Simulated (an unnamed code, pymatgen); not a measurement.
# What does MgMn2Al2 look like in a diffractometer?

```cif
data_sample
_cell_length_a 3.86431
_cell_length_b 3.86431
_cell_length_c 11.49542
_cell_angle_alpha 90.0000
_cell_angle_beta 90.0000
_cell_angle_gamma 90.0000
_space_group_name_H-M_alt 'I4/mmm'
_space_group_IT_number 139
loop_
_space_group_symop_operation_xyz
  'x,y,z'
  '-x,-y,-z'
  '-y,x,z'
  'y,-x,-z'
  '-x,-y,z'
  'x,y,-z'
  'y,-x,z'
  '-y,x,-z'
  'x,-y,-z'
  '-x,y,z'
  '-y,-x,-z'
  'y,x,z'
  '-x,y,-z'
  'x,-y,z'
  'y,x,-z'
  '-y,-x,z'
  'x+1/2,y+1/2,z+1/2'
  '-x+1/2,-y+1/2,-z+1/2'
  '-y+1/2,x+1/2,z+1/2'
  'y+1/2,-x+1/2,-z+1/2'
  '-x+1/2,-y+1/2,z+1/2'
  'x+1/2,y+1/2,-z+1/2'
  'y+1/2,-x+1/2,z+1/2'
  '-y+1/2,x+1/2,-z+1/2'
  'x+1/2,-y+1/2,-z+1/2'
  '-x+1/2,y+1/2,z+1/2'
  '-y+1/2,-x+1/2,-z+1/2'
  'y+1/2,x+1/2,z+1/2'
  '-x+1/2,y+1/2,-z+1/2'
  'x+1/2,-y+1/2,z+1/2'
  'y+1/2,x+1/2,-z+1/2'
  '-y+1/2,-x+1/2,z+1/2'
loop_
_atom_site_label
_atom_site_type_symbol
_atom_site_fract_x
_atom_site_fract_y
_atom_site_fract_z
_atom_site_occupancy
  Mn1 Mn 0.000000 0.500000 0.250000 1
  Al1 Al 0.500000 0.500000 0.11091 1
  Mg1 Mg 0.000000 0.000000 0.000000 1
```

The structure is made up (other elements in a known structure type) and was relaxed with DFT (PBE) in that symmetry; it need not be stable.

Predict the lines for Cr Kα (mean) X-rays, λ = 2.291 Å, 10° to 80° (lines of intensity 2 or more), with isotropic B of 0.93 Å² (Mn), 1.04 Å² (Al) and 0.9 Å² (Mg).

```tsv
2θ (°)	d (Å)	I	hkl
22.992	5.7477	72.2	002
36.448	3.6629	4.0	101
46.981	2.8739	14.4	004
49.570	2.7325	3.4	110
49.795	2.7209	17.4	103
55.314	2.4678	100.0	112
70.685	1.9802	40.2	114
70.867	1.9758	12.7	105
72.721	1.9322	36.6	200
73.438	1.9159	6.2	006
77.432	1.8314	9.6	202
```

The strongest lines are 112 at 55.31°, 002 at 22.99° and 114 at 70.69°. These are simulated lines (pymatgen; kinematic powder X-ray diffraction, neutral independent atoms without anomalous dispersion, Lorentz-polarisation factor of an unpolarised beam without monochromator).

Intensity goes as |F|² × multiplicity × Lorentz-polarisation factor, with F = Σ f exp(−B s²) × Σ exp 2πi(hx + ky + lz) over the elements, s = sin θ/λ (f in electrons):

| hkl | s (Å⁻¹) | Mn: f·T × phase sum | Al: f·T × phase sum | Mg: f·T × phase sum | abs F | m | LP | I |
| --- | --- | --- | --- | --- | --- | --- | --- | --- |
| 112 | 0.203 | 18.23 × (4.00) | 8.74 × (0.70) | 8.39 × (2.00) | 95.8 | 8 | 6.9 | 100.0 |
| 200 | 0.259 | 16.02 × (4.00) | 7.77 × (4.00) | 7.48 × (2.00) | 110.1 | 4 | 3.8 | 36.6 |
| 004 | 0.174 | 19.38 × (4.00) | 9.31 × (-3.75) | 8.88 × (2.00) | 60.3 | 2 | 10.1 | 14.4 |

For 112, |F| is 77 % of what all atoms in phase would give; for 004 it is 46 %.

Give the powder pattern for neutrons of λ = 1.622 Å, 2θ from 10° to 80° (lines of intensity 0.1 or more; isotropic B of 1.07 Å² (Mn), 1.57 Å² (Al) and 1.38 Å² (Mg)).

| 2θ (°) | d (Å) | I | hkl |
| --- | --- | --- | --- |
| 16.223 | 5.7477 | 100.0 | 002 |
| 32.783 | 2.8739 | 9.0 | 004 |
| 34.531 | 2.7325 | 86.2 | 110 |
| 34.682 | 2.7209 | 33.7 | 103 |
| 38.372 | 2.4678 | 0.3 | 112 |
| 48.352 | 1.9802 | 9.7 | 114 |
| 48.467 | 1.9758 | 30.9 | 105 |
| 49.636 | 1.9322 | 2.2 | 200 |
| 50.086 | 1.9159 | 4.7 | 006 |
| 52.568 | 1.8314 | 38.0 | 202 |
| 60.767 | 1.6035 | 10.6 | 204 |
| 61.968 | 1.5754 | 20.7 | 213 |
| 62.260 | 1.5687 | 4.4 | 116 |
| 64.904 | 1.5114 | 2.2 | 107 |
| 68.721 | 1.4369 | 0.2 | 008 |
| 71.899 | 1.3814 | 27.9 | 215 |
| 72.826 | 1.3662 | 0.9 | 220 |
| 73.185 | 1.3605 | 9.3 | 206 |
| 75.199 | 1.3292 | 19.2 | 222 |
| 79.238 | 1.2718 | 28.4 | 118 |

The strongest lines are 002 at 16.22°, 110 at 34.53° and 202 at 52.57°. Calculated with pymatgen: kinematic powder neutron diffraction, constant wavelength, bound coherent scattering lengths of natural elements, Lorentz factor 1/(sin² θ cos θ), nuclear scattering alone.

Scattering powers: Mn Z = 25, b = -3.73 fm, Al Z = 13, b = 3.449 fm and Mg Z = 12, b = 5.375 fm. Mn scatters neutrons with a negative length.

Wall times of the underlying runs (MgMn2Al2), all on 4 threads of Arm Neoverse V1, shared host:

| program | run | level | atoms | k-mesh | cutoff | wall time |
| --- | --- | --- | --- | --- | --- | --- |
| pymatgen | X-ray powder pattern | – | – | – | – | 1.5 s |
| pymatgen | neutron powder pattern | – | – | – | – | 1.6 s |
| unnamed code | cell relaxation | PBE, spin-polarised | 5 | 9×9×9 | 420 eV | 62 s |

[Logs are printed without paths, hosts, clocks, repeated set-up lines and the standing remarks that a program may print on its own settings, such as how far it seeks lower states.]

[A formula made up here can match a known compound.]
